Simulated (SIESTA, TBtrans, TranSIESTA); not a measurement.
# Green-function transport: Re chain with one bond drawn out by 0.3 Å, first of a series, part 4 of 5

Aim: the trend of the conductance over a series that starts from Re chain with one bond drawn out by 0.3 Å. The current runs along the third cell vector; the first and last atoms are layers of the leads.

SIESTA 5.4.2, TranSIESTA 5.4.2 and TBtrans 5.4.2; LDA, numerical atomic orbitals (DZP), PseudoDojo norm-conserving files converted to PSML; Green functions with half-infinite leads (the session's first sound run).

So far, transmission at the Fermi level: step 4 (transmission at zero bias, case stretch 0.3 Å) 4.95; step 6 (bias 0.5 V) 4.76; step 8 (another cell, case stretch 0.7 Å) 2.59; step 10 (another cell, case stretch 0.7 Å, bias 0.5 V) 2.51; step 11 (another cell, case stretch 1.2 Å) 1.21.

## (13) Transmission and current under bias, case stretch 1.2 Å, bias 0.5 V

This step: LDA, numerical atomic orbitals (DZP), PseudoDojo norm-conserving files converted to PSML; open system by non-equilibrium Green functions (TBtrans 5.4.2).

The input, TBT.fdf:

```
TS.Voltage 0.5 eV
%block TBT.k
  1 0 0 0.0
  0 1 0 0.0
  0 0 1 0.0
%endblock TBT.k
%block TBT.Contour.line
  from -2.0125 eV to 2.0125 eV
  delta 0.025 eV
  method mid-rule
%endblock TBT.Contour.line
TBT.T.Bulk true
TBT.DOS.Gf true
TBT.T.Eig 3
TBT.Elecs.Eta 0.0001 eV
TBT.DOS.A true
TBT.Current.Orb true
%include DEV.fdf
```

Command:

```
> OMP_NUM_THREADS=1 mpirun -n 4 tbtrans TBT.fdf > s2.tbt0.5.out
```

Output:

```text
[set-up: chosen lines alone; mixer, timer, moment and ruler lines and repeats of a warning are left out throughout]
                           *  WELCOME TO TBtrans  *
reinit: Reading from file TBT.fdf
reinit: System Label: DEV
tbt: Number of transport k-points = 1
tbt: Electronic temperature (reference)             =  300.0000 K
tbt: Voltage                                        =    0.5000 Volts
tbt:           >> Electrodes <<
tbt: >> Left
tbt:   Chemical shift                               =    0.250000 eV
tbt:   Electronic temperature                       =  300.000000 K
[...]
tbt:   Chemical shift                               =   -0.250000 eV
tbt:   Electronic temperature                       =  300.000000 K
tbt:   Electrode self-energy imaginary Eta          =  0.1000E-03 eV
ts:              >> TBtrans contour <<
 Left principal cell is perfect!
 Right principal cell is perfect!
Region (4): [A]-device
  [ 5 -- 8 ]
  [ 1 -- 4 ]
  [ 5 -- 6 ]
  [ 9 -- 12 ]
  [ 7 -- 8 ]
Region (3): [TRI] device region
tbt: [memory] sum of electrode and sparse: 0.983 MB
tbt: Estimated file size of DEV.TBT.nc: 2.863 MB
[...]
Currents (ensure entire Fermi function window):
Left -> Right, V [V] / I [A]: 0.500000     V / 0.232228E-04 A
Left -> Right, V [V] / P [W]: 0.500000     V / -.574186E-05 W
```

It took 2.4 s on 4 MPI ranks of Arm Neoverse V2, shared host; peak memory 0.2 GiB.

The current is 46.4 μA for both spins, so I/V is 1.20 G0. TBtrans prints one spin, half of that. By hand: Landauer's sum over the window from -0.25 to 0.25 eV: T at five even points is 1.16, 1.18, 1.20, 1.22, 1.23, Simpson's rule gives a mean of 1.20, and I ≈ 77.48 µS × 1.20 × 0.5 V = 46.5 μA, with sharp Fermi edges.

## (14) T(E) at 0 V, case stretch 1.8 Å

Changed here: stretch 1.8 Å. The self-consistent run for this step, of the same form as before, is left out; it ended after 28 cycles with 0.0080 electron out of balance.

TBT.fdf: that of step 13 with these lines changed.

```diff
@@ -1,2 +1,2 @@
-TS.Voltage 0.5 eV
+TS.Voltage 0 eV
 %block TBT.k
```

Command:

```
> OMP_NUM_THREADS=1 mpirun -n 4 tbtrans TBT.fdf > s3.tbt0.out
```

Output:

```text
[set-up: chosen lines alone; mixer, timer, moment and ruler lines and repeats of a warning are left out throughout]
                           *  WELCOME TO TBtrans  *
reinit: Reading from file TBT.fdf
reinit: System Label: DEV
tbt: Number of transport k-points = 1
tbt: Electronic temperature (reference)             =  300.0000 K
tbt: No applied bias
tbt:           >> Electrodes <<
tbt: >> Left
tbt:   Chemical shift                               =    0.000000 eV
tbt:   Electronic temperature                       =  300.000000 K
[...]
tbt:   Chemical shift                               =    0.000000 eV
tbt:   Electronic temperature                       =  300.000000 K
tbt:   Electrode self-energy imaginary Eta          =  0.1000E-03 eV
ts:              >> TBtrans contour <<
 Left principal cell is perfect!
 Right principal cell is perfect!
Region (4): [A]-device
  [ 5 -- 8 ]
  [ 1 -- 4 ]
  [ 5 -- 6 ]
  [ 9 -- 12 ]
  [ 7 -- 8 ]
Region (3): [TRI] device region
tbt: [memory] sum of electrode and sparse: 977.195 kB
tbt: Estimated file size of DEV.TBT.nc: 2.511 MB
[...]
Currents (ensure entire Fermi function window):
Left -> Right, V [V] / I [A]:  0.00000     V /  0.00000     A
Left -> Right, V [V] / P [W]:  0.00000     V /  0.00000     W
```

It took 2.4 s on 4 MPI ranks; peak memory 0.21 GiB.

The conductance is 0.625 G0, 0.13 times that of the case stretch 0.3 Å. The largest eigenchannels at the Fermi level pass 0.60, 0.011 and 0.011. By hand: Mott's formula S = −(π²k²T/3e) d ln T/dE has the factor 7.33 µV/K × eV at 300 K; T(−0.05 eV) = 0.6199 and T(+0.05 eV) = 0.6298 give a slope of 0.159 per eV and S ≈ -1.16 µV/K, against -1.17 from the full integral.

## (15) Self-consistent junction under bias, case stretch 1.8 Å, bias 0.5 V

This step: LDA, numerical atomic orbitals (DZP), PseudoDojo norm-conserving files converted to PSML; open system by non-equilibrium Green functions (TranSIESTA 5.4.2).

At this level the bias starts from its own zero-bias density: 0.5 V.

The input, DEV.fdf:

```
SystemLabel DEV
NumberOfAtoms 12
NumberOfSpecies 1
%block ChemicalSpeciesLabel
  1 75 Re
%endblock ChemicalSpeciesLabel
LatticeConstant 1.0 Ang
%block LatticeVectors
  9.000000 0.000000 0.000000
  0.000000 9.000000 0.000000
  0.000000 0.000000 28.800000
%endblock LatticeVectors
AtomicCoordinatesFormat Ang
%block AtomicCoordinatesAndAtomicSpecies
  4.500000 4.500000 1.125000 1
  4.500000 4.500000 3.375000 1
  4.500000 4.500000 5.625000 1
  4.500000 4.500000 7.875000 1
  4.500000 4.500000 10.125000 1
  4.500000 4.500000 12.375000 1
  4.500000 4.500000 16.425000 1
  4.500000 4.500000 18.675000 1
  4.500000 4.500000 20.925000 1
  4.500000 4.500000 23.175000 1
  4.500000 4.500000 25.425000 1
  4.500000 4.500000 27.675000 1
%endblock AtomicCoordinatesAndAtomicSpecies
XC.Functional LDA
XC.Authors PW92
PAO.BasisSize DZP
PAO.EnergyShift 0.01 Ry
PAO.SplitNorm 0.15
Mesh.Cutoff 300 Ry
ElectronicTemperature 300 K
Spin non-polarized
MaxSCFIterations 120
SCF.MustConverge true
SCF.DM.Tolerance 0.002
SCF.H.Tolerance 0.03 eV
TS.SCF.DM.Tolerance 0.0001
TS.SCF.H.Tolerance 3.675e-04 Ry
SCF.Mixer.Method Pulay
SCF.Mixer.Weight 0.1
SCF.Mixer.History 4
WriteMullikenPop 1
%block kgrid.MonkhorstPack
  1 0 0 0.0
  0 1 0 0.0
  0 0 6 0.0
%endblock kgrid.MonkhorstPack
%block TS.Elecs
  Left
  Right
%endblock TS.Elecs
%block TS.Elec.Left
  HS ELEC.TSHS
  DM-init bulk
  chemical-potential Left
  semi-inf-direction -A3
  electrode-position 1
  bulk true
  Eta 0.0001 eV
  Out-of-core true
  tbt.Out-of-core false
%endblock TS.Elec.Left
%block TS.Elec.Right
  HS ELEC.TSHS
  DM-init bulk
  chemical-potential Right
  semi-inf-direction +A3
  electrode-position end -1
  bulk true
  Eta 0.0001 eV
  Out-of-core true
  tbt.Out-of-core false
%endblock TS.Elec.Right
%block TS.ChemPots
  Left
  Right
%endblock TS.ChemPots
%block TS.ChemPot.Left
  mu V/2
  contour.eq
    begin
      C-Left
      T-Left
    end
%endblock TS.ChemPot.Left
%block TS.Contour.C-Left
  part circle
  from -110.0 eV + V/2 to -10 kT + V/2
  points 40
  method g-legendre
%endblock TS.Contour.C-Left
%block TS.Contour.T-Left
  part tail
  from prev to inf
  points 10
  method g-fermi
%endblock TS.Contour.T-Left
%block TS.ChemPot.Right
  mu -V/2
  contour.eq
    begin
      C-Right
      T-Right
    end
%endblock TS.ChemPot.Right
%block TS.Contour.C-Right
  part circle
  from -110.0 eV - V/2 to -10 kT - V/2
  points 40
  method g-legendre
%endblock TS.Contour.C-Right
%block TS.Contour.T-Right
  part tail
  from prev to inf
  points 10
  method g-fermi
%endblock TS.Contour.T-Right
TS.Elecs.Neglect.Principal true
TS.Contours.Eq.Pole 2.5 eV
%block TS.Contours.nEq
  neq
%endblock TS.Contours.nEq
%block TS.Contour.nEq.neq
  part line
  from -|V|/2 - 5 kT to |V|/2 + 5 kT
  delta 0.02 eV
  method mid-rule
%endblock TS.Contour.nEq.neq
SaveElectrostaticPotential true
DM.UseSaveDM true
SolutionMethod transiesta
TS.Voltage 0.5 eV
TS.SCF.dQ.Converge false
TS.Contours.nEq.Eta 0.005 eV
```

Command:

```
> OMP_NUM_THREADS=1 mpirun -n 4 siesta DEV.fdf > s3.scf0.5.out
```

Output:

```text
[...]
initatomlists: Number of atoms, orbitals, and projectors:     12   228   384
siesta: k-grid: Number of k-points = 4
ts: Voltage                                         =    0.5000 Volts
Attempting to read DM, EDM from TSDE file... Succeeded...
InitMesh: MESH = 96 x 96 x 320 = 2949120
[...]
iscf     Eharris(eV)        E_KS(eV)     FreeEng(eV)     dDmax    Ef(eV) dHmax(eV)
[...]
ts-scf:   21   -34269.121146   -34269.134424   -34269.134424  0.000849 -4.168112  0.016614
ts-q:    58.714    58.669     1.308    58.669     1.301 -0.833E-02
[...]
ts-q:    58.714    58.669     1.308    58.669     1.301 -0.839E-02
ts-scf:   24   -34269.143313   -34269.143560   -34269.143560  0.000085 -4.168112  0.004064
[...]
SCF Convergence by DM+H criterion
max |DM_out - DM_in|         :     0.0000851674
max |H_out - H_in|      (eV) :     0.0040635074
     Q(TS) - Q(dev)          :    -0.0083875517
SCF cycle converged after 24 iterations
Total charge                  [Q]  :    179.99161
Excess charge                [dQ]  : -8.38755E-03
siesta:         Total =  -28270.463252
siesta:         Fermi =      -4.168112
dhscf: Vacuum level (max, mean) =    0.290673   -0.044744 eV
Job completed
```

Elapsed: 12 s, on 4 MPI ranks; peak memory 0.99 GiB.

The open region is not held to a fixed charge; it ends 0.0084 electron under neutrality, which is small.

## (16) Transmission and current under bias, case stretch 1.8 Å, bias 0.5 V

This step: LDA, numerical atomic orbitals (DZP), PseudoDojo norm-conserving files converted to PSML; open system by non-equilibrium Green functions (TBtrans 5.4.2).

TBT.fdf: that of step 14 with these lines changed.

```diff
@@ -1,2 +1,2 @@
-TS.Voltage 0 eV
+TS.Voltage 0.5 eV
 %block TBT.k
```

Command:

```
> OMP_NUM_THREADS=1 mpirun -n 4 tbtrans TBT.fdf > s3.tbt0.5.out
```

Output:

```text
[set-up: chosen lines alone; mixer, timer, moment and ruler lines and repeats of a warning are left out throughout]
                           *  WELCOME TO TBtrans  *
reinit: Reading from file TBT.fdf
reinit: System Label: DEV
tbt: Number of transport k-points = 1
tbt: Electronic temperature (reference)             =  300.0000 K
tbt: Voltage                                        =    0.5000 Volts
tbt:           >> Electrodes <<
tbt: >> Left
tbt:   Chemical shift                               =    0.250000 eV
tbt:   Electronic temperature                       =  300.000000 K
[...]
tbt:   Chemical shift                               =   -0.250000 eV
tbt:   Electronic temperature                       =  300.000000 K
tbt:   Electrode self-energy imaginary Eta          =  0.1000E-03 eV
ts:              >> TBtrans contour <<
 Left principal cell is perfect!
 Right principal cell is perfect!
Region (4): [A]-device
  [ 5 -- 8 ]
  [ 1 -- 4 ]
  [ 5 -- 6 ]
  [ 9 -- 12 ]
  [ 7 -- 8 ]
Region (3): [TRI] device region
tbt: [memory] sum of electrode and sparse: 977.195 kB
tbt: Estimated file size of DEV.TBT.nc: 2.511 MB
[...]
Currents (ensure entire Fermi function window):
Left -> Right, V [V] / I [A]: 0.500000     V / 0.121106E-04 A
Left -> Right, V [V] / P [W]: 0.500000     V / -.298260E-05 W
```

Wall time 2.4 s (4 MPI ranks); peak memory 0.21 GiB.

The current is 24.2 μA for both spins, so I/V is 0.625 G0. TBtrans prints one spin, half of that. By hand: Landauer's sum over the window from -0.25 to 0.25 eV: T at five even points is 0.599, 0.613, 0.625, 0.638, 0.650, Simpson's rule gives a mean of 0.625, and I ≈ 77.48 µS × 0.625 × 0.5 V = 24.2 μA, with sharp Fermi edges.

## (17) T(E) at 0 V, case stretch 2.5 Å

Changed here: stretch 2.5 Å. The self-consistent run for this step, of the same form as before, is left out; it ended after 29 cycles with 0.012 electron out of balance.

TBT.fdf: that of step 16 with these lines changed.

```diff
@@ -1,2 +1,2 @@
-TS.Voltage 0.5 eV
+TS.Voltage 0 eV
 %block TBT.k
```

Command:

```
> OMP_NUM_THREADS=1 mpirun -n 4 tbtrans TBT.fdf > s4.tbt0.out
```

Output:

```text
[set-up: chosen lines alone; mixer, timer, moment and ruler lines and repeats of a warning are left out throughout]
                           *  WELCOME TO TBtrans  *
reinit: Reading from file TBT.fdf
reinit: System Label: DEV
tbt: Number of transport k-points = 1
tbt: Electronic temperature (reference)             =  300.0000 K
tbt: No applied bias
tbt:           >> Electrodes <<
tbt: >> Left
tbt:   Chemical shift                               =    0.000000 eV
tbt:   Electronic temperature                       =  300.000000 K
[...]
tbt:   Chemical shift                               =    0.000000 eV
tbt:   Electronic temperature                       =  300.000000 K
tbt:   Electrode self-energy imaginary Eta          =  0.1000E-03 eV
ts:              >> TBtrans contour <<
 Left principal cell is perfect!
 Right principal cell is perfect!
Region (4): [A]-device
  [ 5 -- 8 ]
  [ 1 -- 4 ]
  [ 5 -- 6 ]
  [ 9 -- 12 ]
  [ 7 -- 8 ]
Region (4): [TRI] device region
tbt: [memory] sum of electrode and sparse: 950.992 kB
tbt: Estimated file size of DEV.TBT.nc: 2.192 MB
[...]
Currents (ensure entire Fermi function window):
Left -> Right, V [V] / I [A]:  0.00000     V /  0.00000     A
Left -> Right, V [V] / P [W]:  0.00000     V /  0.00000     W
```

The job ended after 2.4 s (4 MPI ranks; peak memory 0.21 GiB).

The conductance is 0.194 G0, 0.039 times that of the case stretch 0.3 Å. At the Fermi level one eigenchannel carries it, with T = 0.19. The thermopower is negative, since T(E) rises through the Fermi level.

## (18) The open system under bias, case stretch 2.5 Å, bias 0.5 V

This step: LDA, numerical atomic orbitals (DZP), PseudoDojo norm-conserving files converted to PSML; open system by non-equilibrium Green functions (TranSIESTA 5.4.2).

At this level the bias starts from its own zero-bias density: 0.5 V.

DEV.fdf: that of step 15 with these lines changed.

```diff
@@ -10,3 +10,3 @@
   0.000000 9.000000 0.000000
-  0.000000 0.000000 28.800000
+  0.000000 0.000000 29.500000
 %endblock LatticeVectors
@@ -20,8 +20,8 @@
   4.500000 4.500000 12.375000 1
-  4.500000 4.500000 16.425000 1
-  4.500000 4.500000 18.675000 1
-  4.500000 4.500000 20.925000 1
-  4.500000 4.500000 23.175000 1
-  4.500000 4.500000 25.425000 1
-  4.500000 4.500000 27.675000 1
+  4.500000 4.500000 17.125000 1
+  4.500000 4.500000 19.375000 1
+  4.500000 4.500000 21.625000 1
+  4.500000 4.500000 23.875000 1
+  4.500000 4.500000 26.125000 1
+  4.500000 4.500000 28.375000 1
 %endblock AtomicCoordinatesAndAtomicSpecies
```

Command:

```
> OMP_NUM_THREADS=1 mpirun -n 4 siesta DEV.fdf > s4.scf0.5.out
```

Output:

```text
[...]
initatomlists: Number of atoms, orbitals, and projectors:     12   228   384
siesta: k-grid: Number of k-points = 4
ts: Voltage                                         =    0.5000 Volts
Attempting to read DM, EDM from TSDE file... Succeeded...
InitMesh: MESH = 96 x 96 x 320 = 2949120
[...]
iscf     Eharris(eV)        E_KS(eV)     FreeEng(eV)     dDmax    Ef(eV) dHmax(eV)
[...]
ts-scf:   31   -34268.736805   -34268.737176   -34268.737176  0.000218 -4.173501  0.005566
ts-q:    58.703    58.669     1.311    58.669     1.305 -0.117E-01
[...]
ts-q:    58.703    58.669     1.311    58.669     1.305 -0.117E-01
ts-scf:   34   -34268.736393   -34268.736445   -34268.736445  0.000075 -4.173501  0.004936
[...]
SCF Convergence by DM+H criterion
max |DM_out - DM_in|         :     0.0000752043
max |H_out - H_in|      (eV) :     0.0049355280
     Q(TS) - Q(dev)          :    -0.0116760061
SCF cycle converged after 34 iterations
Total charge                  [Q]  :    179.98832
Excess charge                [dQ]  : -1.16760E-02
siesta:         Total =  -28270.056137
siesta:         Fermi =      -4.173501
dhscf: Vacuum level (max, mean) =    0.290687   -0.081245 eV
Job completed
```

Wall time 15 s (4 MPI ranks); peak memory 1 GiB.

The open region is not held to a fixed charge; it ends 0.012 electron under neutrality, which is small.

## (19) Transmission and current under bias, case stretch 2.5 Å, bias 0.5 V

This step: LDA, numerical atomic orbitals (DZP), PseudoDojo norm-conserving files converted to PSML; open system by non-equilibrium Green functions (TBtrans 5.4.2).

TBT.fdf: that of step 17 with these lines changed.

```diff
@@ -1,2 +1,2 @@
-TS.Voltage 0 eV
+TS.Voltage 0.5 eV
 %block TBT.k
```

Command:

```
> OMP_NUM_THREADS=1 mpirun -n 4 tbtrans TBT.fdf > s4.tbt0.5.out
```

Output:

```text
[set-up: chosen lines alone; mixer, timer, moment and ruler lines and repeats of a warning are left out throughout]
                           *  WELCOME TO TBtrans  *
reinit: Reading from file TBT.fdf
reinit: System Label: DEV
tbt: Number of transport k-points = 1
tbt: Electronic temperature (reference)             =  300.0000 K
tbt: Voltage                                        =    0.5000 Volts
tbt:           >> Electrodes <<
tbt: >> Left
tbt:   Chemical shift                               =    0.250000 eV
tbt:   Electronic temperature                       =  300.000000 K
[...]
tbt:   Chemical shift                               =   -0.250000 eV
tbt:   Electronic temperature                       =  300.000000 K
tbt:   Electrode self-energy imaginary Eta          =  0.1000E-03 eV
ts:              >> TBtrans contour <<
 Left principal cell is perfect!
 Right principal cell is perfect!
Region (4): [A]-device
  [ 5 -- 8 ]
  [ 1 -- 4 ]
  [ 5 -- 6 ]
  [ 9 -- 12 ]
  [ 7 -- 8 ]
Region (4): [TRI] device region
tbt: [memory] sum of electrode and sparse: 950.992 kB
tbt: Estimated file size of DEV.TBT.nc: 2.192 MB
[...]
Currents (ensure entire Fermi function window):
Left -> Right, V [V] / I [A]: 0.500000     V / 0.377072E-05 A
Left -> Right, V [V] / P [W]: 0.500000     V / -.923516E-06 W
```

Wall time 2.4 s (4 MPI ranks); peak memory 0.22 GiB.

The current is 7.54 μA for both spins, so I/V is 0.195 G0. TBtrans prints one spin, half of that. By hand: Landauer's sum over the window from -0.25 to 0.25 eV: T at five even points is 0.184, 0.189, 0.195, 0.200, 0.205, Simpson's rule gives a mean of 0.195, and I ≈ 77.48 µS × 0.195 × 0.5 V = 7.54 μA, with sharp Fermi edges.

## (20) T(E) at 0 V, case stretch 3.2 Å

Changed here: stretch 3.2 Å. The self-consistent run for this step, of the same form as before, is left out; it ended after 29 cycles with 0.016 electron out of balance.

TBT.fdf: that of step 19 with these lines changed.

```diff
@@ -1,2 +1,2 @@
-TS.Voltage 0.5 eV
+TS.Voltage 0 eV
 %block TBT.k
```

Command:

```
> OMP_NUM_THREADS=1 mpirun -n 4 tbtrans TBT.fdf > s5.tbt0.out
```

Output:

```text
[set-up: chosen lines alone; mixer, timer, moment and ruler lines and repeats of a warning are left out throughout]
                           *  WELCOME TO TBtrans  *
reinit: Reading from file TBT.fdf
reinit: System Label: DEV
tbt: Number of transport k-points = 1
tbt: Electronic temperature (reference)             =  300.0000 K
tbt: No applied bias
tbt:           >> Electrodes <<
tbt: >> Left
tbt:   Chemical shift                               =    0.000000 eV
tbt:   Electronic temperature                       =  300.000000 K
[...]
tbt:   Chemical shift                               =    0.000000 eV
tbt:   Electronic temperature                       =  300.000000 K
tbt:   Electrode self-energy imaginary Eta          =  0.1000E-03 eV
ts:              >> TBtrans contour <<
 Left principal cell is perfect!
 Right principal cell is perfect!
Region (4): [A]-device
  [ 5 -- 8 ]
  [ 1 -- 4 ]
  [ 5 -- 6 ]
  [ 9 -- 12 ]
  [ 7 -- 8 ]
Region (4): [TRI] device region
tbt: [memory] sum of electrode and sparse: 942.562 kB
tbt: Estimated file size of DEV.TBT.nc: 2.090 MB
[...]
Currents (ensure entire Fermi function window):
Left -> Right, V [V] / I [A]:  0.00000     V /  0.00000     A
Left -> Right, V [V] / P [W]:  0.00000     V /  0.00000     W
```

It took 2.4 s on 4 MPI ranks; peak memory 0.22 GiB.

The conductance is 0.0295 G0, 0.0060 times that of the case stretch 0.3 Å. At the Fermi level one eigenchannel carries it, with T = 0.029. The thermopower is negative, since T(E) rises through the Fermi level. By hand: Mott's formula S = −(π²k²T/3e) d ln T/dE has the factor 7.33 µV/K × eV at 300 K; T(−0.05 eV) = 0.02927 and T(+0.05 eV) = 0.02971 give a slope of 0.151 per eV and S ≈ -1.11 µV/K, against -1.11 from the full integral.

(Continued in part 5 of 5.)

[Logs are printed without paths, hosts, clocks, repeated set-up lines and the standing remarks that a program may print on its own settings, such as how far it seeks lower states.]

[Hosts, paths, dates, database ids (printed as entryN), source tags and the programs' standing remarks are cut or masked in the printed files.]

[The hand estimate by Mott's formula is printed only where it lies within 25 % of the full integral.]
